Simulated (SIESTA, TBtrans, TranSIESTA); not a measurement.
# Green-function transport: Zr chain with one C atom in line (relaxed at zero bias, lead layers held), part 5 of 5

Wanted: T(E) and the current-voltage curve of Zr chain with one C atom in line (relaxed at zero bias, lead layers held). The current runs along the third cell vector; the first and last atoms are layers of the leads.

SIESTA 5.4.2, TranSIESTA 5.4.2 and TBtrans 5.4.2; LDA, numerical atomic orbitals (DZP), PseudoDojo norm-conserving files converted to PSML; Green functions with half-infinite leads (the session's first sound run).

So far, transmission at the Fermi level: step 5 (T(E) at 0 V) 2.44; step 7 (bias 0.1 V) 2.35; step 9 (bias 0.2 V) 2.34; step 11 (bias 0.4 V) 2.34; step 12 (bias 0.7 V) 2.33.

## Step 15: Transmission and current under bias, case bias reversed, bias -0.1 V

This step: LDA, numerical atomic orbitals (DZP), PseudoDojo norm-conserving files converted to PSML; open system by non-equilibrium Green functions (TBtrans 5.4.2).

File TBT.fdf:

```
TS.Voltage -0.1 eV
%block TBT.k
  1 0 0 0.0
  0 1 0 0.0
  0 0 1 0.0
%endblock TBT.k
%block TBT.Contour.line
  from -2.0125 eV to 2.0125 eV
  delta 0.025 eV
  method mid-rule
%endblock TBT.Contour.line
TBT.T.Bulk true
TBT.DOS.Gf true
TBT.T.Eig 3
TBT.Elecs.Eta 0.0001 eV
TBT.DOS.A true
TBT.Current.Orb true
%include DEV.fdf
```

On the command line:

```bash
OMP_NUM_THREADS=1 mpirun -n 4 tbtrans TBT.fdf > reverse.tbt-0.1.out
```

Output:

```text
[set-up: chosen lines alone; mixer, timer, moment and ruler lines and repeats of a warning are left out throughout]
                           *  WELCOME TO TBtrans  *
reinit: Reading from file TBT.fdf
reinit: System Label: DEV
tbt: Number of transport k-points = 1
tbt: Electronic temperature (reference)             =  300.0000 K
tbt: Voltage                                        =   -0.1000 Volts
tbt:           >> Electrodes <<
tbt: >> Left
tbt:   Chemical shift                               =   -0.050000 eV
tbt:   Electronic temperature                       =  300.000000 K
[...]
tbt:   Chemical shift                               =    0.050000 eV
tbt:   Electronic temperature                       =  300.000000 K
tbt:   Electrode self-energy imaginary Eta          =  0.1000E-03 eV
ts:              >> TBtrans contour <<
 Left principal cell is perfect!
 Right principal cell is perfect!
Region (5): [A]-device
  [ 4 -- 8 ]
  [ 1 -- 3 ]
  [ 4 -- 5 ]
  [ 9 -- 11 ]
  [ 7 -- 8 ]
Region (2): [TRI] device region
tbt: [memory] sum of electrode and sparse: 899.863 kB
tbt: Estimated file size of DEV.TBT.nc: 4.322 MB
[...]
Currents (ensure entire Fermi function window):
Left -> Right, V [V] / I [A]: -.100000     V / -.918024E-05 A
Left -> Right, V [V] / P [W]: -.100000     V / -.463181E-06 W
```

Run time: 1.7 s. Hardware: 4 MPI ranks of Arm Neoverse V1, shared host; peak memory 0.22 GiB.

One spin; bias -0.1 V. Transmission against energy, zero at the mean Fermi level:

energy (eV), transmission and a bar from the least value:
```
   -2.000       0.40 
   -1.800       0.43 
   -1.600       0.40 
   -1.400       1.82 #####################
   -1.200       1.83 #####################
   -1.000       2.23 ###########################
   -0.800       2.35 #############################
   -0.600       2.39 #############################
   -0.400       2.39 #############################
   -0.200       2.38 #############################
    0.000       2.35 #############################
    0.050       2.44 ##############################
    0.200       2.36 #############################
    0.400       2.28 ############################
    0.600       2.17 ##########################
    0.800       2.02 ########################
    1.000       1.86 #####################
    1.200       1.73 ####################
    1.400       0.91 ########
    1.600       0.92 ########
    1.800       0.87 #######
    2.000       0.83 ######
```

The current is -18.4 μA for both spins, so I/V is 2.37 G0. TBtrans prints one spin, half of that. By hand: Landauer's sum over the window from -0.05 to 0.05 eV: T at five even points is 2.36, 2.35, 2.35, 2.34, 2.44, Simpson's rule gives a mean of 2.35, and I ≈ 77.48 µS × 2.35 × -0.1 V = -18.2 μA, with sharp Fermi edges.

## Step 16: Transmission and current under bias, case bias reversed, bias -0.2 V

The self-consistent run for this step, of the same form as before, is left out; it ended after 14 cycles with 0.0077 electron out of balance.

TBT.fdf: that of step 15 with these lines changed.

```diff
@@ -1,2 +1,2 @@
-TS.Voltage -0.1 eV
+TS.Voltage -0.2 eV
 %block TBT.k
```

On the command line:

```bash
OMP_NUM_THREADS=1 mpirun -n 4 tbtrans TBT.fdf > reverse.tbt-0.2.out
```

Output:

```text
[set-up: chosen lines alone; mixer, timer, moment and ruler lines and repeats of a warning are left out throughout]
                           *  WELCOME TO TBtrans  *
reinit: Reading from file TBT.fdf
reinit: System Label: DEV
tbt: Number of transport k-points = 1
tbt: Electronic temperature (reference)             =  300.0000 K
tbt: Voltage                                        =   -0.2000 Volts
tbt:           >> Electrodes <<
tbt: >> Left
tbt:   Chemical shift                               =   -0.100000 eV
tbt:   Electronic temperature                       =  300.000000 K
[...]
tbt:   Chemical shift                               =    0.100000 eV
tbt:   Electronic temperature                       =  300.000000 K
tbt:   Electrode self-energy imaginary Eta          =  0.1000E-03 eV
ts:              >> TBtrans contour <<
 Left principal cell is perfect!
 Right principal cell is perfect!
Region (5): [A]-device
  [ 4 -- 8 ]
  [ 1 -- 3 ]
  [ 4 -- 5 ]
  [ 9 -- 11 ]
  [ 7 -- 8 ]
Region (2): [TRI] device region
tbt: [memory] sum of electrode and sparse: 899.863 kB
tbt: Estimated file size of DEV.TBT.nc: 4.322 MB
[...]
Currents (ensure entire Fermi function window):
Left -> Right, V [V] / I [A]: -.200000     V / -.182612E-04 A
Left -> Right, V [V] / P [W]: -.200000     V / -.182918E-05 W
```

The job ended after 1.7 s (4 MPI ranks; peak memory 0.22 GiB).

One spin; bias -0.2 V. Transmission against energy, zero at the mean Fermi level:

energy (eV), transmission and a bar from the least value:
```
   -2.000       0.40 #
   -1.900       0.42 #
   -1.800       0.42 #
   -1.700       0.42 #
   -1.600       0.39 #
   -1.500       0.32 
   -1.400       1.64 ###################
   -1.300       1.81 #####################
   -1.200       1.88 ######################
   -1.100       1.85 ######################
   -1.000       2.19 ##########################
   -0.900       2.31 ############################
   -0.800       2.35 #############################
   -0.700       2.38 #############################
   -0.600       2.39 #############################
   -0.500       2.40 #############################
   -0.400       2.40 #############################
   -0.300       2.39 #############################
   -0.200       2.38 #############################
   -0.100       2.36 #############################
    0.000       2.34 #############################
    0.100       2.44 ##############################
    0.200       2.37 #############################
    0.300       2.32 ############################
    0.400       2.28 ############################
    0.500       2.22 ###########################
    0.600       2.17 ##########################
    0.700       2.10 #########################
    0.800       2.03 ########################
    0.900       1.95 #######################
    1.000       1.87 ######################
    1.100       1.82 #####################
    1.200       0.92 ########
    1.300       0.91 ########
    1.400       0.91 ########
    1.500       0.92 ########
    1.600       0.94 #########
    1.700       0.87 ########
    1.800       0.87 ########
    1.900       0.85 ########
    2.000       0.82 #######
```

The current is -36.5 μA for both spins, so I/V is 2.36 G0. TBtrans prints one spin, half of that.

## Step 17: Self-consistent junction under bias, case bias reversed, bias -0.4 V

This step: LDA, numerical atomic orbitals (DZP), PseudoDojo norm-conserving files converted to PSML; open system by non-equilibrium Green functions (TranSIESTA 5.4.2).

The bias moves on to -0.4 V from the last converged density.

File DEV.fdf:

```
SystemLabel DEV
NumberOfAtoms 11
NumberOfSpecies 2
%block ChemicalSpeciesLabel
  1 40 Zr
  2 6 C
%endblock ChemicalSpeciesLabel
LatticeConstant 1.0 Ang
%block LatticeVectors
  9.000000 0.000000 0.000000
  0.000000 9.000000 0.000000
  0.000000 0.000000 27.060400
%endblock LatticeVectors
AtomicCoordinatesFormat Ang
%block AtomicCoordinatesAndAtomicSpecies
  4.500000 4.500000 1.300000 1
  4.500000 4.500000 3.900000 1
  4.500000 4.500000 6.500000 1
  4.500000 4.500000 9.063041 1
  4.500000 4.500000 11.571555 1
  4.500000 4.500000 13.530178 2
  4.500000 4.500000 15.488789 1
  4.500000 4.500000 17.997366 1
  4.500000 4.500000 20.560400 1
  4.500000 4.500000 23.160400 1
  4.500000 4.500000 25.760400 1
%endblock AtomicCoordinatesAndAtomicSpecies
XC.Functional LDA
XC.Authors PW92
PAO.BasisSize DZP
PAO.EnergyShift 0.01 Ry
PAO.SplitNorm 0.15
Mesh.Cutoff 300 Ry
ElectronicTemperature 300 K
Spin non-polarized
MaxSCFIterations 120
SCF.MustConverge true
SCF.DM.Tolerance 0.002
SCF.H.Tolerance 0.03 eV
TS.SCF.DM.Tolerance 0.0001
TS.SCF.H.Tolerance 3.675e-04 Ry
SCF.Mixer.Method Pulay
SCF.Mixer.Weight 0.1
SCF.Mixer.History 4
WriteMullikenPop 1
%block kgrid.MonkhorstPack
  1 0 0 0.0
  0 1 0 0.0
  0 0 6 0.0
%endblock kgrid.MonkhorstPack
%block TS.Elecs
  Left
  Right
%endblock TS.Elecs
%block TS.Elec.Left
  HS ELEC.TSHS
  DM-init bulk
  chemical-potential Left
  semi-inf-direction -A3
  electrode-position 1
  bulk true
  Eta 0.0001 eV
  Out-of-core true
  tbt.Out-of-core false
%endblock TS.Elec.Left
%block TS.Elec.Right
  HS ELEC.TSHS
  DM-init bulk
  chemical-potential Right
  semi-inf-direction +A3
  electrode-position end -1
  bulk true
  Eta 0.0001 eV
  Out-of-core true
  tbt.Out-of-core false
%endblock TS.Elec.Right
%block TS.ChemPots
  Left
  Right
%endblock TS.ChemPots
%block TS.ChemPot.Left
  mu V/2
  contour.eq
    begin
      C-Left
      T-Left
    end
%endblock TS.ChemPot.Left
%block TS.Contour.C-Left
  part circle
  from -70.0 eV + V/2 to -10 kT + V/2
  points 40
  method g-legendre
%endblock TS.Contour.C-Left
%block TS.Contour.T-Left
  part tail
  from prev to inf
  points 10
  method g-fermi
%endblock TS.Contour.T-Left
%block TS.ChemPot.Right
  mu -V/2
  contour.eq
    begin
      C-Right
      T-Right
    end
%endblock TS.ChemPot.Right
%block TS.Contour.C-Right
  part circle
  from -70.0 eV - V/2 to -10 kT - V/2
  points 40
  method g-legendre
%endblock TS.Contour.C-Right
%block TS.Contour.T-Right
  part tail
  from prev to inf
  points 10
  method g-fermi
%endblock TS.Contour.T-Right
TS.Elecs.Neglect.Principal true
TS.Contours.Eq.Pole 2.5 eV
%block TS.Contours.nEq
  neq
%endblock TS.Contours.nEq
%block TS.Contour.nEq.neq
  part line
  from -|V|/2 - 5 kT to |V|/2 + 5 kT
  delta 0.02 eV
  method mid-rule
%endblock TS.Contour.nEq.neq
SaveElectrostaticPotential true
DM.UseSaveDM true
SolutionMethod transiesta
TS.Voltage -0.4 eV
TS.SCF.dQ.Converge false
TS.Contours.nEq.Eta 0.005 eV
```

On the command line:

```bash
OMP_NUM_THREADS=1 mpirun -n 4 siesta DEV.fdf > reverse.scf-0.4.out
```

Output:

```text
[...]
initatomlists: Number of atoms, orbitals, and projectors:     11   203   188
siesta: k-grid: Number of k-points = 4
ts: Voltage                                         =   -0.4000 Volts
Attempting to read DM, EDM from TSDE file... Succeeded...
InitMesh: MESH = 96 x 96 x 288 = 2654208
[...]
iscf     Eharris(eV)        E_KS(eV)     FreeEng(eV)     dDmax    Ef(eV) dHmax(eV)
[...]
ts-scf:   12   -17122.451575   -17122.435483   -17122.435483  0.001522 -3.218384  0.013486
ts-q:    51.172    35.002     0.916    35.002     0.918  0.873E-02
[...]
ts-q:    51.173    35.002     0.916    35.002     0.918  0.898E-02
ts-scf:   15   -17122.426421   -17122.424499   -17122.424499  0.000057 -3.218384  0.002091
[...]
SCF Convergence by DM+H criterion
max |DM_out - DM_in|         :     0.0000570181
max |H_out - H_in|      (eV) :     0.0020912919
     Q(TS) - Q(dev)          :     0.0089762725
SCF cycle converged after 15 iterations
Total charge                  [Q]  :    124.00898
Excess charge                [dQ]  :  8.97627E-03
siesta:         Total =  -13902.128423
siesta:         Fermi =      -3.218384
dhscf: Vacuum level (max, mean) =    0.068285   -0.205445 eV
Job completed
```

It took 11 s on 4 MPI ranks; peak memory 1.1 GiB.

The potential energy less that at 0 V, bias -0.4 V oscillates, so the rows of the table below give means over windows of 1 Å about each position, cut where the curve ends. Its maxima inside the range that stand out by 2 % of the span (Å: eV): 8.0: -0.124, 10.2: -0.0980, 15.5: 0.229, 18.0: 0.248, 20.7: 0.212. Its minima: 6.4: -0.213, 9.0: -0.231, 11.6: -0.210, 16.8: 0.0985, 19.1: 0.115.

Electrostatic, mean over the points within 1.5 Å of the atoms' projections. Potential energy less that at 0 V, bias -0.4 V against z; means over each step:

z (Å), potential energy less that at 0 V, bias -0.4 V (eV) and a bar from the least value:
```
        0     -0.199 #
        1     -0.198 #
        2     -0.196 #
        3     -0.194 #
        4     -0.195 #
        5     -0.200 #
        6     -0.210 
        7     -0.190 #
        8     -0.135 #####
        9     -0.203 #
       10     -0.115 #######
       11     -0.157 ####
       12     -0.135 #####
       13     -0.011 ##############
       14      0.009 ###############
       15      0.132 ########################
       16      0.172 ###########################
       17      0.115 #######################
       18      0.216 ##############################
       19      0.130 ########################
       20      0.182 ############################
       21      0.210 ##############################
       22      0.202 #############################
       23      0.197 #############################
       24      0.196 #############################
       25      0.197 #############################
       26      0.199 #############################
```

The open region is not held to a fixed charge; it ends 0.0090 electron over neutrality, which is small.

## Step 18: Transmission and current under bias, case bias reversed, bias -0.4 V

This step: LDA, numerical atomic orbitals (DZP), PseudoDojo norm-conserving files converted to PSML; open system by non-equilibrium Green functions (TBtrans 5.4.2).

TBT.fdf: that of step 16 with these lines changed.

```diff
@@ -1,2 +1,2 @@
-TS.Voltage -0.2 eV
+TS.Voltage -0.4 eV
 %block TBT.k
```

On the command line:

```bash
OMP_NUM_THREADS=1 mpirun -n 4 tbtrans TBT.fdf > reverse.tbt-0.4.out
```

Output:

```text
[set-up: chosen lines alone; mixer, timer, moment and ruler lines and repeats of a warning are left out throughout]
                           *  WELCOME TO TBtrans  *
reinit: Reading from file TBT.fdf
reinit: System Label: DEV
tbt: Number of transport k-points = 1
tbt: Electronic temperature (reference)             =  300.0000 K
tbt: Voltage                                        =   -0.4000 Volts
tbt:           >> Electrodes <<
tbt: >> Left
tbt:   Chemical shift                               =   -0.200000 eV
tbt:   Electronic temperature                       =  300.000000 K
[...]
tbt:   Chemical shift                               =    0.200000 eV
tbt:   Electronic temperature                       =  300.000000 K
tbt:   Electrode self-energy imaginary Eta          =  0.1000E-03 eV
ts:              >> TBtrans contour <<
 Left principal cell is perfect!
 Right principal cell is perfect!
Region (5): [A]-device
  [ 4 -- 8 ]
  [ 1 -- 3 ]
  [ 4 -- 5 ]
  [ 9 -- 11 ]
  [ 7 -- 8 ]
Region (2): [TRI] device region
tbt: [memory] sum of electrode and sparse: 899.863 kB
tbt: Estimated file size of DEV.TBT.nc: 4.322 MB
[...]
Currents (ensure entire Fermi function window):
Left -> Right, V [V] / I [A]: -.400000     V / -.363522E-04 A
Left -> Right, V [V] / P [W]: -.400000     V / -.724157E-05 W
```

Elapsed: 1.7 s, on 4 MPI ranks; peak memory 0.22 GiB.

One spin; bias -0.4 V. Transmission against energy, zero at the mean Fermi level:

```csv
energy (eV),transmission
-2.000,0.384
-1.800,0.403
-1.600,0.344
-1.400,0.133
-1.200,1.95
-1.000,1.86
-0.800,2.36
-0.600,2.40
-0.400,2.40
-0.200,2.38
0.000,2.34
0.200,2.46
0.400,2.27
0.600,2.16
0.800,2.04
1.000,1.98
1.075,2.17
1.200,0.916
1.400,0.921
1.600,0.877
1.800,0.864
2.000,0.591
```

The current is -72.7 μA for both spins, so I/V is 2.35 G0. TBtrans prints one spin, half of that. By hand: Landauer's sum over the window from -0.2 to 0.2 eV: T at five even points is 2.38, 2.36, 2.34, 2.31, 2.46, Simpson's rule gives a mean of 2.35, and I ≈ 77.48 µS × 2.35 × -0.4 V = -72.9 μA, with sharp Fermi edges.

## Step 19: The series together

The series side by side:

```csv
bias (V),"current (A, both spins)"
-0.4,-7.27e-5
-0.2,-3.65e-5
-0.1,-1.84e-5
0.1,1.84e-5
0.2,3.65e-5
0.4,7.27e-5
0.7,1.26e-4
```

The runs together. Transmission against energy, zero at the mean Fermi level:

```
energy (eV)  -0.4 = 0.4  -0.2 = 0.2   -0.1    0.7
     -2.000       0.384       0.400  0.404  0.337
     -1.900       0.400       0.416  0.420  0.352
     -1.800       0.403       0.423  0.428  0.346
     -1.700       0.387       0.415  0.422  0.312
     -1.600       0.344       0.385  0.396  0.239
     -1.500       0.259       0.321  0.561  0.103
     -1.400       0.133        1.64   1.82  0.281
     -1.300        1.68        1.81   1.86  0.318
     -1.200        1.95        1.88   1.83  0.627
     -1.100        1.93        1.85   1.85   2.02
     -1.000        1.86        2.19   2.23   2.00
     -0.900        2.26        2.31   2.31   1.89
     -0.800        2.36        2.35   2.35   1.97
     -0.700        2.39        2.38   2.38   2.40
     -0.600        2.40        2.39   2.39   2.42
     -0.500        2.40        2.40   2.40   2.42
     -0.400        2.40        2.40   2.39   2.41
     -0.300        2.39        2.39   2.39   2.40
     -0.200        2.38        2.38   2.38   2.38
     -0.100        2.36        2.36   2.36   2.36
      0.000        2.34        2.34   2.35   2.33
      0.050        2.33        2.33   2.44   2.32
      0.100        2.31        2.44   2.42   2.30
      0.200        2.46        2.37   2.36   2.27
      0.300        2.33        2.32   2.32   2.23
      0.400        2.27        2.28   2.28   2.29
      0.500        2.22        2.22   2.23   2.21
      0.600        2.16        2.17   2.17   2.16
      0.700        2.10        2.10   2.10   2.12
      0.800        2.04        2.03   2.02   2.12
      0.900        1.99        1.95   1.94   2.33
      0.925        1.98        1.93   1.92   2.59
      1.000        1.98        1.87   1.86  0.919
      1.075        2.17        1.83   1.80  0.920
      1.100       0.921        1.82   1.78  0.920
      1.200       0.916       0.916   1.73  0.925
      1.300       0.917       0.913  0.912  0.939
      1.400       0.921       0.913  0.912  0.882
      1.500       0.951       0.917  0.914  0.882
      1.600       0.877       0.939  0.924  0.880
      1.700       0.873       0.872  0.872  0.872
      1.800       0.864       0.866  0.867  0.822
      1.900       0.837       0.854  0.856  0.602
      2.000       0.591       0.821  0.833  0.632
```

## Step 20: The I-V curve, case bias reversed

This step: LDA, numerical atomic orbitals (DZP), PseudoDojo norm-conserving files converted to PSML; open system by non-equilibrium Green functions (SIESTA post-processed).

The current through one cell, both spins by bias:

```csv
bias (V),self-consistent (μA),from the zero-bias transmission (μA)
0.000,0,0
-0.100,-18.4,-18.6
-0.200,-36.5,-37.2
-0.400,-72.7,-74.1
```

## Step 21: What came out

* conductance, first run: 2.41 G₀
* largest force component left on a free atom in the relaxation shown, at its settings: 0.0314 eV/Å
* current at 0.7 V, first run: 126 μA
* current at -0.4 V, bias reversed: -72.7 μA

In words: The junction conducts 2.41 G0 at zero bias and carries 126 μA at 0.7 V. At ±0.4 V the two polarities carry the same current, as the symmetry of the junction demands. The junction passes 46 % of what the lead's channels allow (their thermal mean is 5.23). At 0.7 V the self-consistent current is 0.98 times what the zero-bias transmission gives. No spin polarisation was allowed, although thin structures of Zr can carry moments. A band edge of the lead lies within 0.04 eV of the Fermi level in the case first run, so small shifts move those values. The leads are evenly spaced chains of single atoms, an idealisation: real ones can dimerise or buckle, and some carry moments. Of the session's 23 records, 5 are not shown: repeated electrode runs and relaxations, cycles of the same form as earlier ones, some side tests of settings, or summaries that rest on unsound runs.

[Logs are printed without paths, hosts, clocks, repeated set-up lines and the standing remarks that a program may print on its own settings, such as how far it seeks lower states.]

[Hosts, paths, dates, database ids (printed as entryN), source tags and the programs' standing remarks are cut or masked in the printed files.]

[The hand estimate by Mott's formula is printed only where it lies within 25 % of the full integral.]
